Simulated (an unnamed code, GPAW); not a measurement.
**propane-1,3-diamine between two Pd chains: relaxation, then transmission at several levels**

How well does propane-1,3-diamine between two Pd chains conduct once its atoms have relaxed, and how much do cheaper levels lose?

Main program and level: GPAW 26.7.0 and the unnamed code; unnamed-code plane waves; relaxation of the junction with the lead ends held; PAW set soft_1, in the first sound run; inputs show where later runs differ.

**1. The structure**

The cell holds 31 atoms: 16 Pd, 10 H, 2 N and 3 C. Its edges and angles: a = 9.980 Å, b = 9.000 Å, c = 45.945 Å, α = 90.0°, β = 90.0°, γ = 90.0°. Regions: left lead, 8 atoms (8 Pd); channel, 15 atoms (10 H, 2 N and 3 C); right lead, 8 atoms (8 Pd). Vacuum lies along a and b. The structure is stacked along c, and the current runs across the ab planes.

**2. Relaxation**

Transmission follows bond lengths closely, so the atoms between the held lead ends are relaxed first, from a slightly shaken start that lets symmetry break.

Contents of input.yaml:

```yaml
crystal:
  lattice:
    - [9.9799215325, 0.0, 0.0]
    - [0.0, 9.0, 0.0]
    - [0.0, 0.0, 45.9452029616]
  atoms:
    - { symbol: Pd, position: [0.5, 0.5, 0.0272063223] }
    - { symbol: Pd, position: [0.5, 0.5, 0.0816189669] }
    - { symbol: Pd, position: [0.5, 0.5, 0.1360316115] }
    - { symbol: Pd, position: [0.5, 0.5, 0.1904442561] }
    - { symbol: Pd, position: [0.5, 0.5, 0.2448569007] }
    - { symbol: Pd, position: [0.5, 0.5, 0.2992695453] }
    - { symbol: Pd, position: [0.4988117102, 0.5008797163, 0.3540786154] }
    - { symbol: Pd, position: [0.497077653, 0.5025588808, 0.4082613752] }
    - { symbol: H, position: [0.3368323744, 0.4104431318, 0.447046898] }
    - { symbol: H, position: [0.3316593979, 0.5963838564, 0.4470733225] }
    - { symbol: "N", position: [0.3941559043, 0.5022000374, 0.4466044506] }
    - { symbol: H, position: [0.5377643405, 0.4039547962, 0.4719501249] }
    - { symbol: H, position: [0.5422602774, 0.5960205462, 0.4720528913] }
    - { symbol: C, position: [0.4781817641, 0.5003218851, 0.4715924691] }
    - { symbol: H, position: [0.3248464441, 0.3974006612, 0.4991702311] }
    - { symbol: H, position: [0.3246109081, 0.6009657729, 0.5004119134] }
    - { symbol: C, position: [0.3891779563, 0.4976311136, 0.4994597374] }
    - { symbol: C, position: [0.4783952372, 0.5031215508, 0.5274012612] }
    - { symbol: H, position: [0.5450944673, 0.5990796765, 0.5286497449] }
    - { symbol: H, position: [0.5369799081, 0.3948671031, 0.5275380729] }
    - { symbol: "N", position: [0.3978728455, 0.4986311264, 0.5539639771] }
    - { symbol: H, position: [0.3309507295, 0.5862658439, 0.553243883] }
    - { symbol: H, position: [0.3370075481, 0.4118565646, 0.5532461195] }
    - { symbol: Pd, position: [0.5005444513, 0.4978414305, 0.5919182636] }
    - { symbol: Pd, position: [0.4966503853, 0.4998448188, 0.6458373983] }
    - { symbol: Pd, position: [0.5, 0.5, 0.7007304547] }
    - { symbol: Pd, position: [0.5, 0.5, 0.7551430993] }
    - { symbol: Pd, position: [0.5, 0.5, 0.8095557439] }
    - { symbol: Pd, position: [0.5, 0.5, 0.8639683885] }
    - { symbol: Pd, position: [0.5, 0.5, 0.9183810331] }
    - { symbol: Pd, position: [0.5, 0.5, 0.9727936777] }
kpoints:
  mp_grid: { grid: [1, 1, 2] }
hamiltonian:
  xc: pbe
  pseudopotentials: { kind: paw, paw: { folder: soft_1 } }
scf:
  occupations: { method: fermi_dirac, width: 0.1 }
relax:
  f_tol: 0.03
  max_steps: 80
  constraints: [{ sites: [0, 1, 2, 3, 4, 5, 25, 26, 27, 28, 29, 30] }]
```

The run is started by

```console
$ dft run input.yaml --threads 4 --pin off --max-ram 8192MiB --backend cpu --events-out ev --progress --plain --runs-dir out
```

Numbers of over 12 decimals in the logs are rounded to 6 here.

The program printed:

```text
Engine: dft, aarch64-unknown-linux-gnu
Pseudopotentials: kind: paw
Pseudopotential: Pd, paw, valence charge 18, recommended cutoff 420 eV (normal), soft_1/Pd.paw
Pseudopotential: H, paw, valence charge 1, recommended cutoff 420 eV (normal), soft_1/H.paw
Pseudopotential: N, paw, valence charge 5, recommended cutoff 420 eV (normal), soft_1/N.paw
Pseudopotential: C, paw, valence charge 4, recommended cutoff 420 eV (normal), soft_1/C.paw
Functional definition: PBE
  parameter kappa = 0.804
  parameter beta = 0.066725
  exchange = pbe_x(kappa = kappa, mu = beta*pi^2/3)
  correlation = pbe_c(beta = beta)
Crystal: 31 atoms, lattice volume = 4126.766 Å³
Basis set: ecut = 420 eV, 80679 PW (Γ), exchange–correlation on 144×128×640 points (8 copies of the dense FFT grid, shifted against one another)
Bands: 192, of which v1, the nominal top of the filled ones, is band 160 counted from 1 (159 counted from 0)
Symmetry: 1 space group operations
Space group: P1 (ITA 1), of the structure as read, at distance tolerance 1.6e-4 Å
k-points: 2
Non-local potential: Pd, projectors of the file, l = 0: 2, l = 1: 2, l = 2: 2, l = 3: 1
Non-local potential: H, projectors of the file, l = 0: 2, l = 1: 1
Non-local potential: N, projectors of the file, l = 0: 2, l = 1: 2, l = 2: 1
Non-local potential: C, projectors of the file, l = 0: 2, l = 1: 2, l = 2: 1
PAW form: soft (Blöchl's): semilocal exchange-correlation on the pseudo side does not see the compensation charge
PAW one-centre angular grid: Pd, 590 points (default); XC on 64 Gauss nodes
PAW one-centre angular grid: H, 110 points (default); XC on 64 Gauss nodes
PAW one-centre angular grid: N, 110 points (default); XC on 64 Gauss nodes
PAW one-centre angular grid: C, 110 points (default); XC on 64 Gauss nodes
Initial density: superposition of atomic densities (neutral atoms: chi_scale 0, normalization atom)
Initial wavefunctions: pseudopotential atomic-orbital guess
Functional: x = pbe(κ = 0.804, μ = 0.219515), c = pbe(β = 0.066725)
SCF iter   1: F=—  HF=-113231.385034 eV  |F-HF|=—  |Δ(HF+E_count)|=         —  Δρ=4.58e-2  dr2=1.12e2  ethr=3.10e-3  ⟨swp⟩=13.5  Hψ=2115  notcnv=0
preconditioner: auto → LDOS  [metal: Δε(μ)=0.119 eV  Ē_g=4.260 eV  σ=0.100 eV  W_gap=0.28  n_scr=398 (ndim 8)  ℏωp=7.8 eV  f_vac=0.799  D(μ)=34.52/eV (n_scr^D=120)  β→1.0]
SCF iter   2: F=—  HF=-113216.016411 eV  |F-HF|=—  |Δ(HF+E_count)|=    1.54e1  Δρ=3.53e-2  dr2=4.40e1  ethr=3.10e-3  ⟨swp⟩=11.0  Hψ=1676  notcnv=0  defer=2
SCF iter   3: F=—  HF=-113210.222156 eV  |F-HF|=—  |Δ(HF+E_count)|=    5.79e0  Δρ=1.21e-2  dr2=8.06e0  ethr=3.10e-3  ⟨swp⟩=5.5  Hψ=1075  notcnv=0  defer=14
SCF iter   4: F=—  HF=-113209.149818 eV  |F-HF|=—  |Δ(HF+E_count)|=    1.07e0  Δρ=3.55e-3  dr2=8.44e-1  ethr=2.52e-3  ⟨swp⟩=3.0  Hψ=670  notcnv=0  defer=14
SCF iter   5: F=—  HF=-113209.039835 eV  |F-HF|=—  |Δ(HF+E_count)|=   1.10e-1  Δρ=1.18e-3  dr2=1.32e-1  ethr=2.64e-4  ⟨swp⟩=3.0  Hψ=613  notcnv=0  defer=14
SCF iter   6: F=—  HF=-113209.047127 eV  |F-HF|=—  |Δ(HF+E_count)|=   7.29e-3  Δρ=6.71e-4  dr2=3.04e-2  ethr=4.12e-5  ⟨swp⟩=2.0  Hψ=568  notcnv=0  defer=17
SCF iter   7: F=—  HF=-113209.044623 eV  |F-HF|=—  |Δ(HF+E_count)|=   2.50e-3  Δρ=3.43e-4  dr2=9.73e-3  ethr=9.51e-6  ⟨swp⟩=2.0  Hψ=477  notcnv=0  defer=17
SCF iter   8: F=—  HF=-113209.046004 eV  |F-HF|=—  |Δ(HF+E_count)|=   1.38e-3  Δρ=2.17e-4  dr2=3.94e-3  ethr=3.04e-6  ⟨swp⟩=1.0  Hψ=358  notcnv=0  defer=17
SCF iter   9: F=—  HF=-113209.045870 eV  |F-HF|=—  |Δ(HF+E_count)|=   1.34e-4  Δρ=9.73e-5  dr2=6.59e-4  ethr=1.23e-6  ⟨swp⟩=2.0  Hψ=372  notcnv=0  defer=17
SCF iter  10: F=—  HF=-113209.045896 eV  |F-HF|=—  |Δ(HF+E_count)|=   2.64e-5  Δρ=4.55e-5  dr2=1.81e-4  ethr=2.06e-7  ⟨swp⟩=2.0  Hψ=495  notcnv=0  defer=17
SCF iter  11: F=—  HF=-113209.045924 eV  |F-HF|=—  |Δ(HF+E_count)|=   2.79e-5  Δρ=2.45e-5  dr2=4.67e-5  ethr=5.66e-8  ⟨swp⟩=2.0  Hψ=429  notcnv=0  defer=17
SCF iter  12: F=-113209.045914 eV  HF=-113209.045928 eV  |F-HF|=1.42e-5  |Δ(HF+E_count)|=   4.05e-6  Δρ=1.59e-5  dr2=1.70e-5  ethr=7.03e-9  ⟨swp⟩=4.5  Hψ=1222  notcnv=0
SCF 1 converged in 12 iterations: F = -113209.045914 eV  dr2 = 1.70e-5
  greatest PAW one-centre occupation: 1.000 electrons in one spin orbital (limit 2), on the Pd atom at site 23 (counted from 0), in its partial waves of l = 0
relax step   1: F+E_penalty+E_count = -113209.04591390 eV  Δ(F+E_penalty+E_count) = +0.000e0 eV  max|allowed force component| = 2.176e0 eV/Å  Δτ_max = 0.0000 Å  (12 SCF iters, dr2 threshold 2.25e-5 eV, accepted)
Initial density: handed on by an earlier stage of this run
Initial wavefunctions: those handed on with the density
iter 1 solved again at ethr=6.63e-4 eV; its pass at ethr=3.10e-3 eV (dr2=2.12e0 eV) is discarded
SCF iter   1: F=—  HF=-113209.623453 eV  |F-HF|=—  |Δ(HF+E_count)|=         —  Δρ=5.77e-3  dr2=2.09e0  ethr=6.63e-4  ⟨swp⟩=1.0  Hψ=1435  notcnv=0  defer=23
preconditioner: auto → LDOS  [metal: Δε(μ)=0.071 eV  Ē_g=4.868 eV  σ=0.100 eV  W_gap=0.17  n_scr=398 (ndim 8)  ℏωp=7.9 eV  f_vac=0.791  D(μ)=49.64/eV (n_scr^D=220)  β→1.0]
SCF iter   2: F=—  HF=-113209.593039 eV  |F-HF|=—  |Δ(HF+E_count)|=   3.04e-2  Δρ=2.04e-3  dr2=2.35e-1  ethr=6.52e-4  ⟨swp⟩=3.0  Hψ=590  notcnv=0  defer=23
SCF iter   3: F=—  HF=-113209.558280 eV  |F-HF|=—  |Δ(HF+E_count)|=   3.48e-2  Δρ=1.18e-3  dr2=9.54e-2  ethr=7.34e-5  ⟨swp⟩=3.0  Hψ=672  notcnv=0  defer=23
SCF iter   4: F=—  HF=-113209.546439 eV  |F-HF|=—  |Δ(HF+E_count)|=   1.18e-2  Δρ=4.45e-4  dr2=1.36e-2  ethr=2.98e-5  ⟨swp⟩=3.0  Hψ=730  notcnv=0  defer=25
SCF iter   5: F=—  HF=-113209.545202 eV  |F-HF|=—  |Δ(HF+E_count)|=   1.24e-3  Δρ=2.22e-4  dr2=5.15e-3  ethr=4.26e-6  ⟨swp⟩=2.0  Hψ=530  notcnv=0  defer=25
SCF iter   6: F=—  HF=-113209.545220 eV  |F-HF|=—  |Δ(HF+E_count)|=   1.83e-5  Δρ=1.28e-4  dr2=1.36e-3  ethr=1.61e-6  ⟨swp⟩=1.0  Hψ=356  notcnv=0  defer=25
SCF iter   7: F=—  HF=-113209.545179 eV  |F-HF|=—  |Δ(HF+E_count)|=   4.12e-5  Δρ=4.32e-5  dr2=1.66e-4  ethr=4.25e-7  ⟨swp⟩=2.0  Hψ=372  notcnv=0  defer=25
SCF iter   8: F=-113209.545218 eV  HF=-113209.545234 eV  |F-HF|=1.61e-5  |Δ(HF+E_count)|=   5.53e-5  Δρ=2.31e-5  dr2=4.00e-5  ethr=3.13e-8  ⟨swp⟩=3.0  Hψ=1211  notcnv=0
SCF 2 converged in 8 iterations: F = -113209.545218 eV  dr2 = 4.00e-5
relax step   2: F+E_penalty+E_count = -113209.54521827 eV  Δ(F+E_penalty+E_count) = -4.993e-1 eV  max|allowed force component| = 1.195e0 eV/Å  Δτ_max = 0.1357 Å  (8 SCF iters, dr2 threshold 1.00e-4 eV, accepted)
iter 1 solved again at ethr=2.42e-4 eV; its pass at ethr=3.10e-3 eV (dr2=7.73e-1 eV) is discarded
[...]
relax step   4: F+E_penalty+E_count = -113209.75252738 eV  Δ(F+E_penalty+E_count) = -5.319e-2 eV  max|allowed force component| = 1.707e-1 eV/Å  Δτ_max = 0.2000 Å  (10 SCF iters, dr2 threshold 2.16e-6 eV, accepted)
[...]
relax step   5: F+E_penalty+E_count = -113209.80283732 eV  Δ(F+E_penalty+E_count) = -5.031e-2 eV  max|allowed force component| = 7.344e-2 eV/Å  Δτ_max = 0.1949 Å  (10 SCF iters, dr2 threshold 1.82e-6 eV, accepted)
[...]
relax step   6: F+E_penalty+E_count = -113209.83764141 eV  Δ(F+E_penalty+E_count) = -3.480e-2 eV  max|allowed force component| = 7.502e-2 eV/Å  Δτ_max = 0.1989 Å  (11 SCF iters, dr2 threshold 9.98e-7 eV, accepted)
[...]
relax step   7: F+E_penalty+E_count = -113209.84651653 eV  Δ(F+E_penalty+E_count) = -8.875e-3 eV  max|allowed force component| = 3.238e-1 eV/Å  Δτ_max = 0.2000 Å  (12 SCF iters, dr2 threshold 1.04e-6 eV, accepted)
[...]
relax step   8: F+E_penalty+E_count = -113209.85818831 eV  Δ(F+E_penalty+E_count) = -1.167e-2 eV  max|allowed force component| = 2.037e-2 eV/Å  Δτ_max = 0.0309 Å  (6 SCF iters, dr2 threshold 1.00e-4 eV, accepted)
iter 1 solved again at ethr=2.49e-8 eV; its pass at ethr=3.10e-3 eV (dr2=7.96e-5 eV) is discarded
SCF iter   1: F=—  HF=-113209.857846 eV  |F-HF|=—  |Δ(HF+E_count)|=         —  Δρ=3.01e-5  dr2=7.96e-5  ethr=2.49e-8  ⟨swp⟩=1.0  Hψ=1026  notcnv=0  defer=20
preconditioner: auto → LDOS  [metal: Δε(μ)=0.099 eV  Ē_g=4.812 eV  σ=0.100 eV  W_gap=0.23  n_scr=398 (ndim 8)  ℏωp=7.9 eV  f_vac=0.790  D(μ)=52.21/eV (n_scr^D=242)  β→1.0]
SCF iter   2: F=—  HF=-113209.858257 eV  |F-HF|=—  |Δ(HF+E_count)|=   4.12e-4  Δρ=1.98e-5  dr2=3.82e-5  ethr=2.49e-8  ⟨swp⟩=1.0  Hψ=358  notcnv=0  defer=20
SCF iter   3: F=—  HF=-113209.858260 eV  |F-HF|=—  |Δ(HF+E_count)|=   2.78e-6  Δρ=1.88e-5  dr2=1.90e-5  ethr=1.19e-8  ⟨swp⟩=2.5  Hψ=539  notcnv=0  defer=20
SCF iter   4: F=—  HF=-113209.858257 eV  |F-HF|=—  |Δ(HF+E_count)|=   2.93e-6  Δρ=3.10e-6  dr2=1.01e-6  ethr=5.93e-9  ⟨swp⟩=2.0  Hψ=555  notcnv=0  defer=20
SCF iter   5: F=—  HF=-113209.858257 eV  |F-HF|=—  |Δ(HF+E_count)|=   8.13e-9  Δρ=1.96e-6  dr2=3.10e-7  ethr=3.17e-10  ⟨swp⟩=2.0  Hψ=574  notcnv=0  defer=20
SCF iter   6: F=—  HF=-113209.858257 eV  |F-HF|=—  |Δ(HF+E_count)|=   1.57e-9  Δρ=1.21e-6  dr2=1.27e-7  ethr=3.13e-11  ⟨swp⟩=4.0  Hψ=1194  notcnv=0
SCF iter   7: F=-113209.858257 eV  HF=-113209.858257 eV  |F-HF|=1.58e-8  |Δ(HF+E_count)|=   7.38e-9  Δρ=5.33e-7  dr2=2.60e-8  ethr=3.13e-11  ⟨swp⟩=4.0  Hψ=931  notcnv=0
smearing: bands 159 to 160 share 1.917 electrons (they would hold 2.000 with every lower band full and every higher one empty; bands counted from 0; each is filled to between 0.4556 and 0.4985 of a full level; at each k-point the levels lie within 1.7e-2 eV, against a smearing width of 0.1000 eV). The entropy term TS of this state is 1.6627 eV
SCF 9 converged in 7 iterations: F = -113209.858257 eV  dr2 = 2.60e-8
relax step   9: F+E_penalty+E_count = -113209.85825730 eV  Δ(F+E_penalty+E_count) = -6.898e-5 eV  max|allowed force component| = 2.059e-2 eV/Å  Δτ_max = 0.0000 Å  (7 SCF iters, accepted)
SCF converged after 7 iterations
Free energy (F): -113209.858257 eV
Harris-Foulkes:  -113209.858257 eV  (|F-HF|=1.58e-8)
Internal energy: -113208.195532 eV  (E = F + TS)
E sigma→0 (E₀):  -113209.026895 eV
Entropy (-TS):   -1.662725 eV (-53.636 meV/atom)
Fermi energy:    -3.243308 eV
--- Per-component energies (eV) ---
  E_band       = -8898.091070
  E_kinetic    = 7868.852425
  E_local      = -111152.001729  (includes V_loc(G=0)·N_el)
  E_nonlocal   = 6117.849872
  E_hartree    = 49204.289946
  E_xc         = -2516.147512
  E_vxc        = -3170.703619  (∫ρ·V_xc dr)
  E_paw        = -61579.202099  (= ΣΔE_a)
  E_vpaw       = -6970.661558  (= ΣTr[D̂ρ^β])
  E_aug_tail   = -0.005251  (compensation charges beyond the density's cutoff)
  E_ewald      = -1151.831184
  E_smearing   = -1.662725  (= −TS)
  E_closure    = -0.000000  (closes the sum)
  Σ components = -113209.858257   (vs F -113209.858257, Δ=0.00e0)
--- Forces (eV/Å), atoms counted from 1 ---
  atom   1  Pd     0.00217585    -0.00000646    -0.00634120
  atom   2  Pd    -0.00126168    -0.00000045    -0.00392775
  atom   3  Pd    -0.00213699     0.00000096     0.03550412
  atom   4  Pd    -0.01381021     0.00001868    -0.06056126
  atom   5  Pd    -0.05309929     0.00008946     0.08783176
  atom   6  Pd     0.07885620    -0.00010814    -0.03188227
  atom   7  Pd     0.00305670     0.00006939     0.00530469
  atom   8  Pd    -0.00493634    -0.00050539    -0.01076183
  atom   9  H     -0.00761879    -0.00727586    -0.00648559
  atom  10  H     -0.00711636     0.00666434    -0.00671454
  atom  11  N      0.00467935     0.00017283     0.01978182
  atom  12  H      0.00046495    -0.00777297    -0.00642208
  atom  13  H      0.00067575     0.00717728    -0.00681599
  atom  14  C     -0.00917491    -0.00008814     0.01946570
  atom  15  H      0.00371562     0.00192216    -0.00012517
  atom  16  H      0.00382639    -0.00152604    -0.00001479
  atom  17  C      0.01268463    -0.00028827     0.00065097
  atom  18  C     -0.00856530     0.00094192    -0.02059365
  atom  19  H      0.00018654     0.00735680     0.00599944
  atom  20  H     -0.00010148    -0.00646593     0.00633345
  atom  21  N      0.00446157     0.00024901    -0.01811025
  atom  22  H     -0.00780765     0.00764923     0.00620020
  atom  23  H     -0.00765056    -0.00726245     0.00672686
  atom  24  Pd    -0.00654672     0.00056091     0.00898479
  atom  25  Pd     0.00416251    -0.00070173    -0.00428558
  atom  26  Pd     0.07942440    -0.00130131     0.03310720
  atom  27  Pd    -0.05314865     0.00032957    -0.08794357
  atom  28  Pd    -0.01407574     0.00006670     0.06014971
  atom  29  Pd    -0.00219043     0.00003189    -0.03531830
  atom  30  Pd    -0.00127984     0.00001843     0.00389241
  atom  31  Pd     0.00215806    -0.00001250     0.00637112
  max |Σ_I F_I| component: 7.58e-6 eV/Å
--- Relaxed structure (9 steps of the walk, 9 accepted, 0 SCFs on fresh bases) ---
  F+E_penalty+E_count = -113209.85825730 eV   max|allowed force component| = 2.059e-2 eV/Å
  atoms:
    - { symbol: Pd, position: [0.5, 0.5, 0.027206] }
    - { symbol: Pd, position: [0.5, 0.5, 0.081619] }
    - { symbol: Pd, position: [0.5, 0.5, 0.136032] }
    - { symbol: Pd, position: [0.5, 0.5, 0.190444] }
    - { symbol: Pd, position: [0.5, 0.5, 0.244857] }
    - { symbol: Pd, position: [0.5, 0.5, 0.299270] }
    - { symbol: Pd, position: [0.393120, 0.500191, 0.348097] }
    - { symbol: Pd, position: [0.481913, 0.500087, 0.399658] }
    - { symbol: H, position: [0.342242, 0.410104, 0.444386] }
    - { symbol: H, position: [0.343609, 0.591853, 0.444468] }
    - { symbol: N, position: [0.404586, 0.500405, 0.444609] }
    - { symbol: H, position: [0.550846, 0.400830, 0.471037] }
    - { symbol: H, position: [0.552216, 0.596732, 0.471140] }
    - { symbol: C, position: [0.486006, 0.499334, 0.471808] }
    - { symbol: H, position: [0.335221, 0.402036, 0.500020] }
    - { symbol: H, position: [0.336661, 0.598533, 0.500124] }
    - { symbol: C, position: [0.402073, 0.499688, 0.500063] }
    - { symbol: C, position: [0.486156, 0.498554, 0.528297] }
    - { symbol: H, position: [0.552552, 0.595785, 0.529030] }
    - { symbol: H, position: [0.550816, 0.399881, 0.528973] }
    - { symbol: N, position: [0.404862, 0.499247, 0.555512] }
    - { symbol: H, position: [0.343937, 0.590731, 0.555723] }
    - { symbol: H, position: [0.342472, 0.408984, 0.555696] }
    - { symbol: Pd, position: [0.482298, 0.498565, 0.600448] }
    - { symbol: Pd, position: [0.392802, 0.501139, 0.651944] }
    - { symbol: Pd, position: [0.5, 0.5, 0.700730] }
    - { symbol: Pd, position: [0.5, 0.5, 0.755143] }
    - { symbol: Pd, position: [0.5, 0.5, 0.809556] }
    - { symbol: Pd, position: [0.5, 0.5, 0.863968] }
    - { symbol: Pd, position: [0.5, 0.5, 0.918381] }
    - { symbol: Pd, position: [0.5, 0.5, 0.972794] }
```

The job ended after 4.6 min (4 threads of Arm Neoverse V1, shared host; peak memory 6.7 GiB).

The steps of the relaxation:

```
step  energy less that of the first step (eV)  largest force component (eV/Å)
   1                                   0.0000                          2.1755
   2                                  -0.4993                          1.1947
   3                                  -0.6534                          0.1860
   4                                  -0.7066                          0.1707
   5                                  -0.7569                          0.0734
   6                                  -0.7917                          0.0750
   7                                  -0.8006                          0.3238
   8                                  -0.8123                          0.0204
   9                                  -0.8123                          0.0206
```

The atoms that moved most (Å):

```
atom      dx      dy      dz  length
 Pd7  -1.055  -0.006  -0.275   1.090
Pd25  -1.036   0.012   0.281   1.074
Pd24  -0.182   0.007   0.392   0.432
 Pd8  -0.151  -0.022  -0.395   0.424
 H22   0.130   0.040   0.114   0.177
 H10   0.119  -0.041  -0.120   0.174
 H20   0.138   0.045   0.066   0.160
 H12   0.131  -0.028  -0.042   0.140
```

Numbers from this step:

```
free energy         : -113209.8583 eV
smearing term TS    : 1.663 eV
symmetry operations : 1
```

The relaxation lowered the energy of the cell by 0.812 eV.

[end of part 1 of 5]

[Logs are printed without paths, hosts, clocks, repeated set-up lines and the standing remarks that a program may print on its own settings, such as how far it seeks lower states.]

[Hosts, paths, dates, database ids (printed as entryN), source tags and the programs' standing remarks are cut or masked in the printed files.]
